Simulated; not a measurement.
# Simulated STM of Co(0001)-(2x1)-Ag surface alloy, part 2 of 3

What would an STM show on Co(0001)-(2x1)-Ag surface alloy at several biases?

Plane-wave DFT, PBE-D3(BJ), built-in PAW (the session's first sound run).

So far, work function, upper face (eV): step 2 (relaxing the slab) 4.85.

**3. Band densities for the images**

This step: plane-wave DFT, PBE-D3(BJ), built-in PAW; Tersoff-Hamann images.

In the Tersoff-Hamann model the current follows the density of the states between the Fermi level and the bias, at the tip's place. That density is a faint tail, so the mesh is dense, empty bands are added and converged tightly, and narrow windows give the spectrum.

input.yaml reads:

```yaml
crystal:
  lattice:
    - [5.02, 0.0, 0.0]
    - [1.255, 2.1737237635, 0.0]
    - [0.0, 0.0, 23.71083]
  atoms:
    - { symbol: Co, position: [0.33333333, 0.66666667, 0.3584859746], spin: 1.7 }
    - { symbol: Co, position: [0.83333333, 0.66666667, 0.3584859746], spin: 1.7 }
    - { symbol: Co, position: [0.0, 0.0, 0.444337461], spin: 1.7 }
    - { symbol: Co, position: [0.5, 0.0, 0.444337461], spin: 1.7 }
    - { symbol: Co, position: [0.3425085025, 0.6568282137, 0.5283074584], spin: 1.7 }
    - { symbol: Co, position: [0.83081214, 0.6684505372, 0.5270128655], spin: 1.7 }
    - { symbol: Co, position: [-0.0005695705, 0.0002018335, 0.6063607955], spin: 1.7 }
    - { symbol: Ag, position: [0.4995992614, -2.19433e-05, 0.6325394449] }
magnetization:
  spin_polarized: true
kpoints:
  mp_grid: { grid: [18, 30, 1] }
hamiltonian:
  xc: pbe
  dispersion: d3bj
scf:
  occupations: { method: fermi_dirac, width: 0.05 }
  convergence: { dr2_threshold: 1.0e-09 }
  n_extra_bands: 18
efield:
  axis: 3
  dipole_correction: true
  ramp_position: 0.97
  ramp_width: 0.06
output:
  band_densities:
    - { e_range: [-0.1, 0] }
    - { e_range: [-0.5, 0] }
    - { e_range: [-1.0, 0] }
    - { e_range: [0, 0.1] }
    - { e_range: [0, 0.5] }
    - { e_range: [0, 1.0] }
    - { e_range: [-2.0, -1.8] }
    - { e_range: [-1.8, -1.6] }
    - { e_range: [-1.6, -1.4] }
    - { e_range: [-1.4, -1.2] }
    - { e_range: [-1.2, -1.0] }
    - { e_range: [-1.0, -0.8] }
    - { e_range: [-0.8, -0.6] }
    - { e_range: [-0.6, -0.4] }
    - { e_range: [-0.4, -0.2] }
    - { e_range: [-0.2, 0.0] }
    - { e_range: [0.0, 0.2] }
    - { e_range: [0.2, 0.4] }
    - { e_range: [0.4, 0.6] }
    - { e_range: [0.6, 0.8] }
    - { e_range: [0.8, 1.0] }
    - { e_range: [1.0, 1.2] }
    - { e_range: [1.2, 1.4] }
    - { e_range: [1.4, 1.6] }
    - { e_range: [1.6, 1.8] }
    - { e_range: [1.8, 2.0] }
  band_residual_tolerance: 0.0001
  dos: { projected: true, e_range: [-5, 4] }
  write_potential: true
  write_density: true
  volumetric_format: npy
```

Command:

```bash
dft run input.yaml --threads 4 --pin off --max-ram 6144MiB --backend cpu --events-out ev --progress --plain --runs-dir out
```

Numbers of over 12 decimals in the logs are rounded to 6 here.

What it wrote:

```text
Warning: the band count 87 (scf.n_extra_bands) hosts the net moment |M| = 11.9000 μB (N_el = 138) but caps the reachable moment at 2·n_bands − N_el = 36.0000 μB, below the 90 bands that the automatic rule leaves for it — a moment growing past the seed, or the majority channel's smearing tail, pins there with fewer empty majority states than that count leaves; raise or omit scf.n_extra_bands unless the cap is intended
[...]
Crystal: 8 atoms, lattice volume = 258.735 Å³
Basis set: ecut = 420 eV, 5085 PW (Γ)
Bands: 87, of which v1, the nominal top of the filled ones, is band 69 counted from 1 (68 counted from 0)
Symmetry: 1 space group operations
k-points: 272 of 540 (time reversal used)
[...]
Starting moments: Σ|m| = 11.9 μB on 7 of 8 sites
[...]
SCF iter   1: F=—  HF=-43469.757423 eV  |F-HF|=—  |Δ(HF+E_count)|=         —  Δρ=5.35e-2 (↑2.86e-2 ↓5.35e-2)  dr2=4.90e1  dr2_m=2.08e0  M=12.592 μB ∫|m|=12.963 μB  β_m=1.00  ethr=3.10e-3  p=0.000 e·Å  D=2.15e-7 V/Å  ΔV_dip=-0.00 eV  dr2_dipole=9.86e0  V_vac-E_F(+/−)=6.92/6.92 eV  ⟨swp⟩=15.7  Hψ=270097  notcnv=0  defer=782
[...]
SCF iter  17: F=-43472.829968 eV  HF=-43472.829968 eV  |F-HF|=3.35e-10  |Δ(HF+E_count)|=   1.27e-9  Δρ=3.99e-7 (↑2.51e-7 ↓3.99e-7)  dr2=6.41e-10  dr2_m=3.86e-11  M=11.785 μB ∫|m|=13.057 μB  ethr=1.00e-12  p=0.007 e·Å  D=5.05e-3 V/Å  ΔV_dip=-0.12 eV  dr2_dipole=1.91e-16  V_vac-E_F(+/−)=4.87/4.99 eV  ⟨swp⟩=19.7  Hψ=218341  notcnv=0
SCF 1 converged in 17 iterations: F = -43472.829968 eV  dr2 = 6.41e-10
[...]
WARN: The input density's exchange-correlation potential varies sharply where the density is thin. Do not read a vacuum level from v_tot or v_xc, or from such a field of the output density. On a cell that repeats whose density bears no net charge and no dipole along the vacuum's axis use v_es (v_loc + v_h of the components); under efield.dipole_correction with no amplitude use v_es + v_field, which holds any external [...]
NSCF: frozen V_eff on 92 k-points
efield: sawtooth ramp at fractional position 0.9700 (kept from the solve that this one continues, or follows in the run), width 0.0600; the density the first Hamiltonian is built on has a dipole p = 0.007 e·Å; the dipole correction subtracts the counter field D = 5.05e-3 V/Å, which shifts the + side's vacuum level by -0.12 eV against the − side's; the planar-averaged density in the ramp window peaks in size at 8.8e-6 e/Å³
SCF converged after 17 iterations
the last check of whether an eigenvalue changes by more than its tolerance under the output density was not made (no_room)
Magnetization: 11.7854 μB (74.8927 up, 63.1073 down)
Absolute magnetization: 13.0609 μB (∫|ρ↑−ρ↓|, with the PAW one-centre terms)
[...]
Per-site moments (μB) at R_I (Å): [(1.821307, 1.030734), (1.820739, 1.030734), (1.743708, 1.006549), (1.713095, 1.002907), (1.733982, 0.980479), (1.685641, 0.980480), (1.744622, 0.980479), (0.031094, 1.035375)]
Free energy (F): -43472.829968 eV
[...]
Internal energy: -43472.758721 eV  (E = F + TS)
E sigma→0 (E₀):  -43472.794345 eV
Entropy (-TS):   -0.071247 eV (-8.906 meV/atom)
Fermi energy:    3.570506 eV
Dipole field:    D = 0.005052 V/Å  (p = 0.007224 e·Å, saw-weighted, corrected)
Work function:   Φ+ = 4.8662 eV   Φ− = 4.9860 eV
[...]
--- Band table (eV; the first three rows and the last of 544) ---
  k-point 0 ↑: bands = [... 65 lower, 2.2317, 2.2369, 2.3900, 2.4195, 2.5704, 2.6199, 2.6624, 2.7865, ... 14 higher]
  k-point 1 ↑: bands = [... 65 lower, 2.2057, 2.2737, 2.3170, 2.4118, 2.5481, 2.5973, 2.7143, 2.7729, ... 14 higher]
  k-point 2 ↑: bands = [... 65 lower, 2.1173, 2.2358, 2.2734, 2.3859, 2.4935, 2.5885, 2.6620, 2.6850, ... 14 higher]
  k-point 271 ↓: bands = [... 65 lower, 4.1869, 4.2106, 4.4689, 4.4883, 4.6698, 4.7549, 4.7573, 5.7841, ... 14 higher]
--- Band densities, each state counted as filled ---
  window                                       electrons  max residual (eV)  cut levels
  e_range: [-0.1, 0]                 0.129630 + 0.705556             4.2e-6           0
  e_range: [-0.5, 0]                 0.690741 + 3.403704             4.2e-6           0
  e_range: [-1, 0]                   4.690741 + 8.583333             4.2e-6           0
  e_range: [0, 0.1]                  0.146296 + 0.868519             9.1e-6           0
  e_range: [0, 0.5]                  0.661111 + 3.533333             4.7e-5           0
  e_range: [0, 1]                    1.298148 + 8.729630             5.0e-5           0
  e_range: [-2, -1.8]                1.800000 + 1.142593             3.0e-6           0
  e_range: [-1.8, -1.6]              2.257407 + 1.085185             3.1e-6           0
  e_range: [-1.6, -1.4]              1.896296 + 1.327778             3.1e-6           0
  e_range: [-1.4, -1.2]              1.992593 + 1.750000             3.1e-6           0
  e_range: [-1.2, -1]                2.068519 + 1.512963             3.1e-6           0
  e_range: [-1, -0.8]                2.300000 + 2.361111             3.0e-6           0
  e_range: [-0.8, -0.6]              1.537037 + 1.905556             2.9e-6           0
  e_range: [-0.6, -0.4]              0.344444 + 1.653704             3.0e-6           0
  e_range: [-0.4, -0.2]              0.261111 + 1.338889             3.1e-6           0
  e_range: [-0.2, 0]                 0.248148 + 1.324074             4.2e-6           0
  e_range: [0, 0.2]                  0.261111 + 1.574074             9.1e-6           0
  e_range: [0.2, 0.4]                0.211111 + 1.212963             9.8e-6           0
  e_range: [0.4, 0.6]                0.300000 + 1.590741             4.9e-5           0
  e_range: [0.6, 0.8]                0.181481 + 2.190741             5.0e-5           0
  e_range: [0.8, 1]                  0.344444 + 2.161111             4.9e-5           0
  e_range: [1, 1.2]                  0.248148 + 2.485185             3.9e-5           0
  e_range: [1.2, 1.4]                0.214815 + 0.683333             4.1e-5           0
  e_range: [1.4, 1.6]                0.268519 + 0.414815             3.5e-5           0
  e_range: [1.6, 1.8]                0.231481 + 0.403704             3.3e-5           0
  e_range: [1.8, 2]                  0.203704 + 0.392593             3.5e-5           0
```

The job ended after 8.9 min (4 threads of Intel Xeon Platinum 8488C (Sapphire Rapids), shared host; peak memory 5.3 GiB).

The column dr2 measures how far the density is from self-consistency, as an energy; F and HF (Harris–Foulkes) agree once it is small.

This step gave:

| Property | Result |
| --- | --- |
| energy at zero smearing | -43472.7943 eV |
| total moment | 11.79 μB |
| site moments | 1.821, 1.821, 1.744, 1.713, 1.734, 1.686, 1.745, 0.03109 μB |
| work function, upper face | 4.866 eV |
| work function, lower face | 4.986 eV |
| dipole along the normal | 0.007224 e·Å |
| decay constant at -0.1 V | 1.187 Å⁻¹ |
| decay constant at -0.5 V | 1.169 Å⁻¹ |
| decay constant at -1 V | 1.188 Å⁻¹ |
| decay constant at +0.1 V | 1.144 Å⁻¹ |
| decay constant at +0.5 V | 1.125 Å⁻¹ |
| decay constant at +1 V | 1.104 Å⁻¹ |
| step between the vacuum levels | -0.1198 eV |

Tip height over the top atom over a1 and a2. Constant current at the density 1.152e-04 e/Å^3, sample bias +1 V, tip polarisation 0.4 along the up spin.

Ten even steps from '_' (3.42 Å) to '@' (3.57 Å):
```
____..::==++##%%@@@@@@@@##**==::..__
____..::==++##%%@@@@@@@@##**==::..__
____..::==++##%%@@@@@@@@##**==::..__
____..::==++##%%@@@@@@%%##**==::..__
____..::==++##%%@@@@@@%%##**==::..__
____..::==++##%%@@@@@@%%##**==::..__
____..::==++##%%@@@@@@%%##**==::..__
____..::==++##%%@@@@@@%%##**==::..__
____..::==++##%%@@@@@@%%##**==::..__
____..::==++##%%@@@@@@%%##**==::..__
____..::==++##%%@@@@@@%%##**==::..__
____..::==**##%%@@@@@@%%##++==::..__
____..::==**##%%@@@@@@%%##++==::..__
____..::==**##%%@@@@@@%%##++==::..__
____..::==**##%%@@@@@@%%##**==::..__
____..::==**##%%@@@@@@%%##**==::..__
____..::==++##%%@@@@@@%%##**==::..__
____..::==++##%%@@@@@@%%##**==::..__
```
Columns: a1 from 0 to 0.944; rows upwards: a2 from 0 to 0.944.

Tip height over the top atom over a1 and a2. Constant current at the density 5.722e-06 e/Å^3, sample bias -0.1 V, tip polarisation 0.4 along the up spin.

Values in Å, 12 rows by 16 columns, each cell a mean:
```
3.40 3.41 3.43 3.46 3.50 3.53 3.55 3.57 3.58 3.57 3.56 3.53 3.50 3.47 3.44 3.41
3.41 3.41 3.43 3.46 3.49 3.52 3.55 3.57 3.58 3.57 3.56 3.53 3.50 3.47 3.44 3.42
3.41 3.42 3.43 3.46 3.49 3.52 3.55 3.56 3.57 3.57 3.56 3.53 3.50 3.47 3.44 3.42
3.41 3.42 3.44 3.46 3.49 3.52 3.55 3.56 3.57 3.57 3.55 3.53 3.50 3.47 3.44 3.42
3.41 3.42 3.44 3.47 3.50 3.52 3.55 3.56 3.57 3.56 3.55 3.53 3.50 3.47 3.44 3.42
3.42 3.42 3.44 3.47 3.50 3.53 3.55 3.56 3.57 3.56 3.55 3.52 3.50 3.47 3.44 3.42
3.41 3.42 3.44 3.47 3.50 3.53 3.55 3.56 3.57 3.56 3.54 3.52 3.49 3.47 3.44 3.42
3.41 3.42 3.44 3.47 3.50 3.53 3.55 3.57 3.57 3.56 3.54 3.52 3.49 3.46 3.44 3.42
3.41 3.42 3.44 3.47 3.50 3.53 3.56 3.57 3.57 3.56 3.54 3.52 3.49 3.46 3.43 3.42
3.41 3.42 3.44 3.47 3.50 3.53 3.56 3.57 3.57 3.57 3.55 3.52 3.49 3.46 3.43 3.41
3.41 3.42 3.44 3.47 3.50 3.53 3.56 3.57 3.58 3.57 3.55 3.52 3.49 3.46 3.43 3.41
3.40 3.41 3.44 3.47 3.50 3.53 3.56 3.57 3.58 3.57 3.55 3.53 3.50 3.46 3.43 3.41
```
Columns: a1 from 0 to 0.944; rows upwards: a2 from 0 to 0.944.

Tip height over the top atom over a1 and a2. Constant current at the density 4.772e-05 e/Å^3, sample bias -0.5 V, tip polarisation 0.4 along the up spin.

Ten even steps from '_' (3.40 Å) to '@' (3.58 Å):
```
______..--++**%%@@@@@@@@%%##++--::__
______..--++**%%@@@@@@@@%%##++--::__
______..--++**%%@@@@@@@@%%##++==::..
______..--++**%%@@@@@@@@%%##++==::..
______..--++**%%@@@@@@@@%%##++==::..
______..--++**##%%@@@@@@%%##++==::..
______..--++**##%%@@@@@@%%##++==::..
______::--++**##%%@@@@@@%%##++==::..
______::--++**%%%%@@@@@@%%##++==::..
______::--++**%%%%@@@@@@%%##++--::..
______::--++**%%@@@@@@@@%%**++--::..
______::--++##%%@@@@@@@@%%**++--::..
______::--++##%%@@@@@@@@%%**++--::..
______::--++##%%@@@@@@@@%%**++--::__
______::--++##%%@@@@@@@@%%**++--::__
______::--++##%%@@@@@@@@%%##++--::__
______..--++##%%@@@@@@@@%%##++--::__
______..--++##%%@@@@@@@@%%##++--::__
```
Columns: a1 from 0 to 0.944; rows upwards: a2 from 0 to 0.944.

Tip height over the top atom over a1 and a2. Constant current at the density 9.647e-05 e/Å^3, sample bias -1 V.

Ten even steps from '0' (3.39 Å) to '9' (3.59 Å):
```
000235789999875320
000235789999875320
000235789999875320
000235689999875320
000235689999875321
001235689999875321
001235689999875321
001235688999875321
001245789998865321
001245789998865321
001245789998765321
001245789998765320
001245789998765320
001245789999865320
001245789999865310
001245789999865310
000245789999865310
000235789999875320
```
Columns: a1 from 0 to 0.944; rows upwards: a2 from 0 to 0.944.

Density over a1 and a2. Constant height 3.5 Å over the top atom, sample bias +0.1 V.

Values in units of 1e-5 e/Å³, 12 rows by 16 columns, each cell a mean:
```
0.8 0.8 0.8 0.9 0.9 1.0 1.0 1.1 1.1 1.1 1.1 1.0 1.0 0.9 0.9 0.8
0.8 0.8 0.8 0.9 0.9 1.0 1.0 1.1 1.1 1.1 1.1 1.0 1.0 0.9 0.9 0.8
0.8 0.8 0.8 0.9 0.9 1.0 1.0 1.1 1.1 1.1 1.1 1.0 1.0 0.9 0.9 0.8
0.8 0.8 0.8 0.9 0.9 1.0 1.0 1.1 1.1 1.1 1.1 1.0 1.0 0.9 0.9 0.8
0.8 0.8 0.8 0.9 0.9 1.0 1.0 1.1 1.1 1.1 1.0 1.0 1.0 0.9 0.9 0.8
0.8 0.8 0.8 0.9 0.9 1.0 1.0 1.1 1.1 1.1 1.0 1.0 1.0 0.9 0.9 0.8
0.8 0.8 0.8 0.9 0.9 1.0 1.0 1.1 1.1 1.1 1.0 1.0 0.9 0.9 0.9 0.8
0.8 0.8 0.8 0.9 0.9 1.0 1.0 1.1 1.1 1.1 1.0 1.0 0.9 0.9 0.9 0.8
0.8 0.8 0.8 0.9 0.9 1.0 1.0 1.1 1.1 1.1 1.0 1.0 0.9 0.9 0.9 0.8
0.8 0.8 0.8 0.9 0.9 1.0 1.0 1.1 1.1 1.1 1.0 1.0 0.9 0.9 0.9 0.8
0.8 0.8 0.8 0.9 0.9 1.0 1.1 1.1 1.1 1.1 1.1 1.0 0.9 0.9 0.9 0.8
0.8 0.8 0.8 0.9 0.9 1.0 1.0 1.1 1.1 1.1 1.1 1.0 1.0 0.9 0.9 0.8
```
Columns: a1 from 0 to 0.944; rows upwards: a2 from 0 to 0.944.

Table of local density of states 4 A over the top atom by energy, zero at the Fermi level; values in e/(Å³ eV):

| energy (eV) | mean over the cell | over Ag (atom 8) | over Co (atom 7) |
| --- | --- | --- | --- |
| -1.90 | 5.4e-6 | 7.6e-6 | 3.3e-6 |
| -1.70 | 8.4e-6 | 1.2e-5 | 5.2e-6 |
| -1.50 | 1.1e-5 | 1.3e-5 | 8.6e-6 |
| -1.30 | 6.6e-6 | 8.1e-6 | 5.1e-6 |
| -1.10 | 1.5e-5 | 1.8e-5 | 1.2e-5 |
| -0.90 | 1.7e-5 | 2.0e-5 | 1.4e-5 |
| -0.70 | 2.4e-5 | 2.9e-5 | 1.9e-5 |
| -0.50 | 3.9e-5 | 4.5e-5 | 3.3e-5 |
| -0.30 | 3.8e-5 | 4.4e-5 | 3.2e-5 |
| -0.10 | 3.1e-5 | 3.6e-5 | 2.6e-5 |
| -0.05 | 1.8e-5 | 2.2e-5 | 1.5e-5 |
| 0.05 | 3.0e-5 | 3.4e-5 | 2.7e-5 |
| 0.10 | 2.5e-5 | 2.7e-5 | 2.2e-5 |
| 0.30 | 2.5e-5 | 2.7e-5 | 2.4e-5 |
| 0.50 | 4.2e-5 | 4.6e-5 | 4.0e-5 |
| 0.70 | 4.2e-5 | 4.9e-5 | 3.5e-5 |
| 0.90 | 4.7e-5 | 5.4e-5 | 4.0e-5 |
| 1.10 | 4.5e-5 | 5.4e-5 | 3.6e-5 |
| 1.30 | 5.9e-5 | 6.8e-5 | 5.0e-5 |
| 1.50 | 6.2e-5 | 7.3e-5 | 5.1e-5 |
| 1.70 | 8.1e-5 | 1.0e-4 | 6.1e-5 |
| 1.90 | 8.7e-5 | 1.1e-4 | 6.1e-5 |

Table of spin polarisation of the vacuum states at 4 A by energy, zero at the Fermi level:

| energy (eV) | mean over the cell | over Ag (atom 8) | over Co (atom 7) |
| --- | --- | --- | --- |
| -1.90 | -0.0128 | 0.0812 | -0.210 |
| -1.70 | 0.293 | 0.209 | 0.486 |
| -1.50 | 0.192 | 0.126 | 0.296 |
| -1.30 | -0.358 | -0.367 | -0.332 |
| -1.10 | 0.375 | 0.391 | 0.364 |
| -0.90 | -0.0150 | -0.0647 | 0.0617 |
| -0.70 | -0.425 | -0.462 | -0.367 |
| -0.50 | -0.570 | -0.584 | -0.550 |
| -0.30 | -0.445 | -0.448 | -0.437 |
| -0.10 | -0.399 | -0.406 | -0.387 |
| -0.05 | -0.117 | -0.138 | -0.0877 |
| 0.05 | 0.367 | 0.387 | 0.344 |
| 0.10 | 0.365 | 0.390 | 0.338 |
| 0.30 | 0.287 | 0.321 | 0.248 |
| 0.50 | -0.143 | -0.0988 | -0.197 |
| 0.70 | 0.250 | 0.293 | 0.187 |
| 0.90 | 0.218 | 0.257 | 0.162 |
| 1.10 | 0.157 | 0.154 | 0.159 |
| 1.30 | 0.121 | 0.131 | 0.107 |
| 1.50 | 0.0680 | 0.0976 | 0.0270 |
| 1.70 | -0.0293 | -0.0389 | -0.0142 |
| 1.90 | 0.0121 | 0.0479 | -0.0511 |

States from -0.5 to 0 eV. Planar mean of the window's density against height over the top atom:

| height over the top atom (Å) | planar mean of the window's density (e/Å³) |
| --- | --- |
| 1.50 | 0.00406 |
| 1.75 | 0.00255 |
| 2.00 | 0.00154 |
| 2.25 | 9.2e-4 |
| 2.50 | 5.4e-4 |
| 2.75 | 3.1e-4 |
| 3.00 | 1.8e-4 |
| 3.25 | 1.0e-4 |
| 3.50 | 5.7e-5 |
| 3.75 | 3.2e-5 |
| 4.00 | 1.8e-5 |
| 4.25 | 1.0e-5 |
| 4.50 | 5.5e-6 |
| 4.75 | 3.0e-6 |
| 5.00 | 1.7e-6 |
| 5.25 | 9.1e-7 |
| 5.50 | 5.0e-7 |
| 5.75 | 2.7e-7 |
| 6.00 | 1.5e-7 |
| 6.25 | 8.2e-8 |
| 6.50 | 4.5e-8 |
| 6.75 | 2.4e-8 |
| 7.00 | 1.3e-8 |

Projected DOS per atom over height of the atomic layer and energy from the Fermi level. Layers: Co2 Co2 Co2 Co Ag from below.

Values in states/eV, 22 rows by 5 columns, each cell a mean:
```
0.12 0.16 0.15 0.11 0.07
0.15 0.18 0.17 0.15 0.09
0.18 0.20 0.19 0.19 0.11
0.22 0.22 0.21 0.22 0.13
0.27 0.26 0.27 0.26 0.17
0.35 0.31 0.34 0.31 0.19
0.78 0.92 0.79 0.52 0.18
1.70 1.95 1.70 1.26 0.21
1.24 1.02 1.17 1.92 0.27
1.42 0.86 1.11 1.23 0.23
1.10 0.98 1.05 1.44 0.31
2.55 2.58 2.36 2.18 0.30
3.00 2.60 2.37 2.39 0.38
2.36 1.78 2.09 3.11 0.54
2.07 1.52 1.94 2.80 0.58
2.87 2.12 1.90 2.30 0.54
1.91 1.91 2.11 1.65 0.64
1.23 1.56 1.60 1.23 1.33
1.33 1.43 1.30 0.71 2.27
0.72 1.19 1.12 0.53 2.31
0.81 1.30 0.91 0.40 3.08
0.42 0.85 0.85 0.77 5.16
```
Columns: height of the atomic layer (Å) from 8.5 to 15.0 (not evenly spaced); rows upwards: energy from the Fermi level (eV) from -4.97 to 3.92.

Spin density in the ca plane at fractional y = 0.000, with atoms of Co and Ag within 0.2 Å of it.

Ten even steps from '0' (0.0 e/Å³) to '9' (5.3 e/Å³), each cell a mean:
```
00000000003510000000153000000000000000000000
00000000000000000000000000000000000000000000
00000000000000000000000000000000000000000000
00000000000000000000000000000000000000000000
00000000000000000000000000000000000000000000
00000000003510000000000000000000000000000000
00000000006920000000000000000000000000000000
00000000001100000000000000000000000000000000
00000000000000000000000000000000000000000000
00000000000000000000000000000000000000000000
00000000000000000000000000000000000000000000
00000000001100000000011000000000000000000000
00000000006920000000296100000000000000000000
```
Columns run along c (16.0 Å, from fractional 0.28 to 0.96 of the cell), rows up along a (5.0 Å). Atoms in or near the plane, at fractional coordinates: Co at (0.44, 0.00), Co at (0.44, 0.50), Co at (0.61, 0.00), Ag at (0.63, 0.50).

Band density in the ca plane at fractional y = 0.000, with atoms of Co and Ag within 0.2 Å of it.

Ten steps, logarithmic in the rise over the least value, from '0' (0.00 Å⁻³) to '9' (0.25 Å⁻³), each cell a mean:
```
00111111136841000001487310000000000000000000
00112221113421112111244210000000000000000000
00123232111110122211112110000000000000000000
00123332111211122321001111000000000000000000
00122221124421121211001211000000000000000000
00111111137842100000013421100000000000000000
00111111148952000000013431100000000000000000
00111111125631111110002321100000000000000000
00122222112311123321000111000000000000000000
00123232111111123321111111000000000000000000
00112221112211122211232110000000000000000000
00111111125631011001465310000000000000000000
00011111138952000001698310000000000000000000
```
Columns run along c (16.0 Å, from fractional 0.28 to 0.96 of the cell), rows up along a (5.0 Å). Atoms in or near the plane, at fractional coordinates: Co at (0.44, 0.00), Co at (0.44, 0.50), Co at (0.61, 0.00), Ag at (0.63, 0.50).

(Continued in part 3 of 3.)

[Logs are printed without paths, hosts, clocks, repeated set-up lines and the standing remarks that a program may print on its own settings, such as how far it seeks lower states.]

[Hosts, paths, dates, database ids (printed as entryN), source tags and the programs' standing remarks are cut or masked in the printed files.]
